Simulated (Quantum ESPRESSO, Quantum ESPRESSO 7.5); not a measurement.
## LiF, rock salt type, strained in the (001) plane, stepped through biaxial strain in the plane

What law, if any, do the results for LiF, rock salt type, strained in the (001) plane follow against biaxial strain in the plane?

Program: Quantum ESPRESSO 7.5. Level of theory: plane-wave DFT, PBE, GBRV ultrasoft pseudopotentials. Results are calculated unless marked as measured.

The structure was built from a prototype and need not be the compound's stable phase.

### Step 1. Set-up

It takes space group Fm-3m (No. 225, cubic). Conventional cell: a = 4.070 Å, b = 4.070 Å, c = 4.070 Å, α = 90.00°, β = 90.00°, γ = 90.00°. Li has 6 F at 2.04 Å nearest. Nearest to F lie 6 Li at 2.04 Å. Farther neighbours and most contacts between anions are not listed.

Set-up: The cubic cell is relaxed first; each member is held at its strain in the plane while the axis along [001] relaxes. pwcond (ikind = 0) gives the complex bands along [001] at three points across. Fixed occupations.

Members -2, -1, 0, 1 and 2 took the same steps and show in the table alone.

### Step 2. Relaxing cell and ions of the reference

The bulk crystal is relaxed in cell and atoms; the members are built on its lattice constants.

Contents of ref.vc.in:

```
&control
  prefix = 'ref.vc'
  outdir = './out'
  pseudo_dir = './pseudo'
  nstep = 40
  forc_conv_thr = 0.001
  calculation = 'vc-relax'
/
&system
  ibrav = 0
  nat = 4
  ntyp = 2
  ecutwfc = 50
  ecutrho = 250
  occupations = 'fixed'
/
&electrons
  conv_thr = 1e-10
  mixing_beta = 0.6
  electron_maxstep = 120
/
&ions
/
&cell
  press_conv_thr = 0.2
/
ATOMIC_SPECIES
  Li  6.9400  li_pbe_v1.4.uspp.F.UPF
  F   18.9984  f_pbe_v1.4.uspp.F.UPF
CELL_PARAMETERS angstrom
  2.87792459942925 0.00000000000000 0.00000000000000
  0.00000000000000 2.87792459942925 0.00000000000000
  0.00000000000000 0.00000000000000 4.07000000000000
ATOMIC_POSITIONS crystal
  Li  0.000000000000 0.000000000000 0.000000000000
  F   0.500000000000 0.500000000000 0.000000000000
  Li  0.500000000000 0.500000000000 0.500000000000
  F   0.000000000000 0.000000000000 0.500000000000
K_POINTS automatic
  8 8 6 0 0 0
```

Command:

```bash
OMP_NUM_THREADS=1 mpirun -n 4 pw.x -nk 4 -in ref.vc.in > ref.vc.out
```

Log:

```text
Program PWSCF v.7.5 starts
[citation notice left out]

     Parallel version (MPI & OpenMP), running on       4 processor cores
     Number of MPI processes:                 4
     Threads/MPI process:                     1

     MPI processes distributed on     1 nodes
[...]
Current dimensions of program PWSCF are:
     Max number of different atomic species (ntypx) = 10
     Max number of k-points (npk) =  40000
     Max angular momentum in pseudopotentials (lmaxx) =  4
     Found identity + ( -0.5000 -0.5000 -0.5000) symmetry
     This is a supercell, fractional translations are disabled
     Message from routine setup:
     using ibrav=0 with symmetry is DISCOURAGED, use correct ibrav instead

     K-points division:     npool     =       4
     Subspace diagonalization in iterative solution of the eigenvalue problem:
     a serial algorithm will be used

     G-vector sticks info
     --------------------
     sticks:   dense  smooth     PW     G-vecs:    dense   smooth      PW
     Sum         593     481    145                15271    10955    1923

     Using Slab Decomposition

     bravais-lattice index     =            0
     lattice parameter (alat)  =       5.4385  a.u.
     unit-cell volume          =     227.4835 (a.u.)^3
     number of atoms/cell      =            4
     number of atomic types    =            2
     number of electrons       =        20.00
     number of Kohn-Sham states=           10
     kinetic-energy cutoff     =      50.0000  Ry
     charge density cutoff     =     250.0000  Ry
     scf convergence threshold =      1.0E-10
     mixing beta               =       0.6000
     number of iterations used =            8  plain     mixing
     energy convergence thresh.=      1.0E-04
     force convergence thresh. =      1.0E-03
     press convergence thresh. =      2.0E-01
     Exchange-correlation=  SLA  PW   PBX  PBC
                           (   1   4   3   4   0   0   0)
     nstep                     =           40

     celldm(1)=   5.438489  celldm(2)=   0.000000  celldm(3)=   0.000000
     celldm(4)=   0.000000  celldm(5)=   0.000000  celldm(6)=   0.000000

     crystal axes: (cart. coord. in units of alat)
               a(1) = (   1.000000   0.000000   0.000000 )
               a(2) = (   0.000000   1.000000   0.000000 )
               a(3) = (   0.000000   0.000000   1.414214 )

     reciprocal axes: (cart. coord. in units 2 pi/alat)
               b(1) = (  1.000000  0.000000  0.000000 )
               b(2) = (  0.000000  1.000000  0.000000 )
               b(3) = (  0.000000  0.000000  0.707107 )

     PseudoPot. # 1 for Li read from file:
     ./pseudo/li_pbe_v1.4.uspp.F.UPF
     Pseudo is Ultrasoft, Zval =  3.0
     Generated by new atomic code, or converted to UPF format
     Using radial grid of  751 points,  5 beta functions with:
                l(1) =   0
                l(2) =   0
                l(3) =   0
                l(4) =   1
                l(5) =   1
     Q(r) pseudized with 10 coefficients,  rinner =    1.150   1.150   1.150

     PseudoPot. # 2 for F  read from file:
     ./pseudo/f_pbe_v1.4.uspp.F.UPF
     Pseudo is Ultrasoft, Zval =  7.0
     Generated by new atomic code, or converted to UPF format
     Using radial grid of  799 points,  4 beta functions with:
                l(1) =   0
                l(2) =   0
                l(3) =   1
                l(4) =   1
     Q(r) pseudized with  8 coefficients,  rinner =    0.950   0.950   0.950

     atomic species   valence    mass     pseudopotential
     Li                3.00     6.94000     Li( 1.00)
     F                 7.00    18.99840     F ( 1.00)

     16 Sym. Ops., with inversion, found

   Cartesian axes

     site n.     atom                  positions (alat units)
         1        Li     tau(   1) = (   0.0000000   0.0000000   0.0000000  )
         2        F      tau(   2) = (   0.5000000   0.5000000   0.0000000  )
         3        Li     tau(   3) = (   0.5000000   0.5000000   0.7071068  )
         4        F      tau(   4) = (   0.0000000   0.0000000   0.7071068  )

     number of k points=    60
                       cart. coord. in units 2pi/alat
        k(    1) = (   0.0000000   0.0000000   0.0000000), wk =   0.0052083
        k(    2) = (   0.0000000   0.0000000   0.1178511), wk =   0.0104167
        k(    3) = (   0.0000000   0.0000000   0.2357023), wk =   0.0104167
        k(    4) = (   0.0000000   0.0000000  -0.3535534), wk =   0.0052083
        k(    5) = (   0.0000000   0.1250000   0.0000000), wk =   0.0208333
        k(    6) = (   0.0000000   0.1250000   0.1178511), wk =   0.0416667
        k(    7) = (   0.0000000   0.1250000   0.2357023), wk =   0.0416667
        k(    8) = (   0.0000000   0.1250000  -0.3535534), wk =   0.0208333
        k(    9) = (   0.0000000   0.2500000   0.0000000), wk =   0.0208333
        k(   10) = (   0.0000000   0.2500000   0.1178511), wk =   0.0416667
[...]
k(   60) = (  -0.5000000  -0.5000000  -0.3535534), wk =   0.0052083

     Dense  grid:    15271 G-vectors     FFT dimensions: (  27,  27,  40)

     Smooth grid:    10955 G-vectors     FFT dimensions: (  25,  25,  36)

     Estimated max dynamical RAM per process >      18.51 MB

     Estimated total dynamical RAM >      62.84 MB

     Initial potential from superposition of free atoms

     starting charge      19.0985, renormalised to      20.0000
     Starting wfcs are   18 randomized atomic wfcs

     total cpu time spent up to now is        1.0 secs

     per-process dynamical memory:    19.1 Mb

     Self-consistent Calculation

     iteration #  1     ecut=    50.00 Ry     beta= 0.60
     Davidson diagonalization with overlap
     ethr =  1.00E-02,  avg # of iterations =  1.4

     Threshold (ethr) on eigenvalues was too large:
     Diagonalizing with lowered threshold

     Davidson diagonalization with overlap
     ethr =  2.89E-04,  avg # of iterations =  2.0

     total cpu time spent up to now is        1.3 secs

     total energy              =    -126.72242562 Ry
     estimated scf accuracy    <       0.06293949 Ry

     iteration #  2     ecut=    50.00 Ry     beta= 0.60
[...]
total energy              =    -126.72838914 Ry
     estimated scf accuracy    <       0.00883159 Ry

     iteration #  3     ecut=    50.00 Ry     beta= 0.60
[...]
total energy              =    -126.72996389 Ry
     estimated scf accuracy    <       0.00098267 Ry

     iteration #  4     ecut=    50.00 Ry     beta= 0.60
[...]
Energy error            =      2.7E-06 Ry
     Gradient error          =      0.0E+00 Ry/Bohr
     Cell gradient error     =      1.4E+00 kbar

     number of scf cycles    =   2
     number of bfgs steps    =   1

     enthalpy           old  =    -126.7301392194 Ry
     enthalpy           new  =    -126.7301419593 Ry

     CASE: enthalpy          _new < enthalpy          _old

     new trust radius        =       0.0016031373 bohr
     new conv_thr            =            1.0E-12 Ry

     new unit-cell volume =    226.88500 a.u.^3 (    33.62089 Ang^3 )
     density =      2.56220 g/cm^3

CELL_PARAMETERS (angstrom)
   2.875410432   0.000000000   0.000000000
   0.000000000   2.875410432   0.000000000
   0.000000000   0.000000000   4.066394345

ATOMIC_POSITIONS (crystal)
Li               0.0000000000        0.0000000000        0.0000000000
F                0.5000000000        0.5000000000        0.0000000000
Li               0.5000000000        0.5000000000        0.5000000000
F                0.0000000000        0.0000000000        0.5000000000

[...]
NEW-OLD atomic charge density approx. for the potential
     New effective cutoffs (rho, wfc):  250.04   50.08

     total cpu time spent up to now is        4.9 secs

     per-process dynamical memory:    22.4 Mb

     Self-consistent Calculation

     iteration #  1     ecut=    50.00 Ry     beta= 0.60
     Davidson diagonalization with overlap
     ethr =  1.00E-06,  avg # of iterations =  2.0

     Threshold (ethr) on eigenvalues was too large:
     Diagonalizing with lowered threshold

     Davidson diagonalization with overlap
     ethr =  1.84E-10,  avg # of iterations =  6.1

     total cpu time spent up to now is        5.4 secs

     total energy              =    -126.73014390 Ry
     estimated scf accuracy    <       0.00000004 Ry

[...]
iteration #  5     ecut=    50.00 Ry     beta= 0.60
[...]
End of self-consistent calculation

[...]
highest occupied level (ev):     0.6472

!    total energy              =    -126.73014392 Ry
     estimated scf accuracy    <          9.0E-13 Ry

     The total energy is the sum of the following terms:
     one-electron contribution =     -55.22836010 Ry
     hartree contribution      =      35.46811000 Ry
     xc contribution           =     -25.84726277 Ry
     ewald contribution        =     -81.12263105 Ry

     convergence has been achieved in   5 iterations

     Forces acting on atoms (cartesian axes, Ry/au):

     atom    1 type  1   force =     0.00000000    0.00000000    0.00000000
     atom    2 type  2   force =     0.00000000    0.00000000    0.00000000
     atom    3 type  1   force =     0.00000000    0.00000000    0.00000000
     atom    4 type  2   force =     0.00000000    0.00000000    0.00000000

     Total force =     0.000000     Total SCF correction =     0.000000

     Computing stress (Cartesian axis) and pressure

          total   stress  (Ry/bohr**3)                   (kbar)     P=       -0.28
  -0.00000187   0.00000000   0.00000000           -0.28        0.00        0.00
   0.00000000  -0.00000187   0.00000000            0.00       -0.28        0.00
   0.00000000   0.00000000  -0.00000199            0.00        0.00       -0.29

     Energy error            =      2.0E-06 Ry
     Gradient error          =      0.0E+00 Ry/Bohr
     Cell gradient error     =      2.9E-01 kbar

     number of scf cycles    =   3
     number of bfgs steps    =   2

     enthalpy           old  =    -126.7301419593 Ry
     enthalpy           new  =    -126.7301439161 Ry

     CASE: enthalpy          _new < enthalpy          _old

     new trust radius        =       0.0004200842 bohr
     new conv_thr            =            1.0E-12 Ry

     new unit-cell volume =    226.79228 a.u.^3 (    33.60715 Ang^3 )
     density =      2.56325 g/cm^3

CELL_PARAMETERS (angstrom)
   2.875023331   0.000000000   0.000000000
   0.000000000   2.875023331   0.000000000
   0.000000000   0.000000000   4.065827306

ATOMIC_POSITIONS (crystal)
Li               0.0000000000        0.0000000000        0.0000000000
F                0.5000000000        0.5000000000        0.0000000000
Li               0.5000000000        0.5000000000        0.5000000000
F                0.0000000000        0.0000000000        0.5000000000

[...]
NEW-OLD atomic charge density approx. for the potential
     New effective cutoffs (rho, wfc):  250.11   50.09

     total cpu time spent up to now is        6.2 secs

     per-process dynamical memory:    22.4 Mb

[...]
!    total energy              =    -126.73014400 Ry
[...]
Total force =     0.000000     Total SCF correction =     0.000000
[...]
Self-consistent Calculation

     iteration #  1     ecut=    50.00 Ry     beta= 0.60
     Davidson diagonalization with overlap
     ethr =  1.00E-06,  avg # of iterations =  7.8

     total cpu time spent up to now is        8.0 secs

     total energy              =    -126.72186095 Ry
     estimated scf accuracy    <       0.06507287 Ry

[...]
iteration # 17     ecut=    50.00 Ry     beta= 0.60
[...]
End of self-consistent calculation

          k = 0.0000 0.0000 0.0000 (  1337 PWs)   bands (ev):

   -40.2882 -40.2229 -19.2443 -18.5892  -2.2353  -0.3070  -0.3070   0.6493
     0.6493   0.6493

          k = 0.0000 0.0000 0.1180 (  1357 PWs)   bands (ev):

   -40.2836 -40.2271 -19.2096 -18.6437  -2.0273  -0.2452  -0.2452   0.4705
     0.5830   0.5830

          k = 0.0000 0.0000 0.2359 (  1353 PWs)   bands (ev):

   -40.2712 -40.2385 -19.1088 -18.7837  -1.4699  -0.0748  -0.0748  -0.0280
     0.4035   0.4035

          k = 0.0000 0.0000-0.3539 (  1362 PWs)   bands (ev):

   -40.2546 -40.2546 -18.9560 -18.9560  -0.7341  -0.7341   0.1621   0.1621
     0.1621   0.1621

          k = 0.0000 0.1251 0.0000 (  1356 PWs)   bands (ev):

   -40.2831 -40.2228 -19.2059 -18.5974  -2.1077  -0.4789  -0.2384   0.3857
     0.5719   0.6504

          k = 0.0000 0.1251 0.1180 (  1349 PWs)   bands (ev):

   -40.2788 -40.2266 -19.1738 -18.6481  -1.9293  -0.3963  -0.1803   0.1349
     0.5895   0.6180

[...]
highest occupied level (ev):     0.6504

!    total energy              =    -126.73014334 Ry
     estimated scf accuracy    <          5.4E-14 Ry

     The total energy is the sum of the following terms:
     one-electron contribution =     -55.21018064 Ry
     hartree contribution      =      35.46133491 Ry
     xc contribution           =     -25.84761362 Ry
     ewald contribution        =     -81.13368400 Ry

     convergence has been achieved in  17 iterations

     Forces acting on atoms (cartesian axes, Ry/au):

     atom    1 type  1   force =     0.00000000    0.00000000    0.00000000
     atom    2 type  2   force =     0.00000000    0.00000000    0.00000000
     atom    3 type  1   force =     0.00000000    0.00000000    0.00000000
     atom    4 type  2   force =     0.00000000    0.00000000    0.00000000

     Total force =     0.000000     Total SCF correction =     0.000000

     Computing stress (Cartesian axis) and pressure

          total   stress  (Ry/bohr**3)                   (kbar)     P=        0.00
   0.00000004   0.00000000   0.00000000            0.01        0.00        0.00
   0.00000000   0.00000004   0.00000000            0.00        0.01        0.00
   0.00000000   0.00000000  -0.00000006            0.00        0.00       -0.01

[...]
=------------------------------------------------------------------------------=
   JOB DONE.
=------------------------------------------------------------------------------=
```

Wall time 12 s (4 MPI ranks of Intel Xeon Platinum 8488C (Sapphire Rapids), shared host); peak memory 0.27 GiB; 45 s of CPU time.

Step by step:

```csv
step,energy less that of the first step (eV),largest force (eV/Å),volume (Å³)
1,0.0000,0.0000,33.71
2,0.0000,0.0000,33.67
3,-0.0001,0.0000,33.62
4,-0.0001,0.0000,33.61
5,-0.0001,0.0000,33.61
```

```csv
"conventional cell, symmetrised",before,after,change
a (Å),4.070,4.066,-0.1 %
b (Å),4.070,4.066,-0.1 %
c (Å),4.070,4.066,-0.1 %
volume (Å³/atom),8.43,8.40,-0.3 %
```

The relaxed structure:

```xyz
4
Lattice="2.8750 0.0000 0.0000 0.0000 2.8750 0.0000 0.0000 0.0000 4.0658" Properties=species:S:1:pos:R:3 pbc="T T T"
Li    0.0000    0.0000    0.0000
F     1.4375    1.4375    0.0000
Li    1.4375    1.4375    2.0329
F     0.0000    0.0000    2.0329
```

 The last row is no step: it is a fresh SCF in the final cell with a new plane-wave basis, +0 meV from the row before.

Numbers from this step:

* free energy: -1724.2514 eV
* valence top, on the run's zero: 0.6504 eV

(Part 1 of 6 ends here.)

[Logs are printed without paths, hosts, clocks, repeated set-up lines and the standing remarks that a program may print on its own settings, such as how far it seeks lower states.]

[Hosts, paths, dates, database ids (printed as entryN), source tags and the programs' standing remarks are cut or masked in the printed files.]

[Maps of the electrostatic potential energy from the unnamed code leave out the sawtooth potential of an applied field or a dipole correction, so their vacuum need not be flat; planar profiles and work functions include it.]
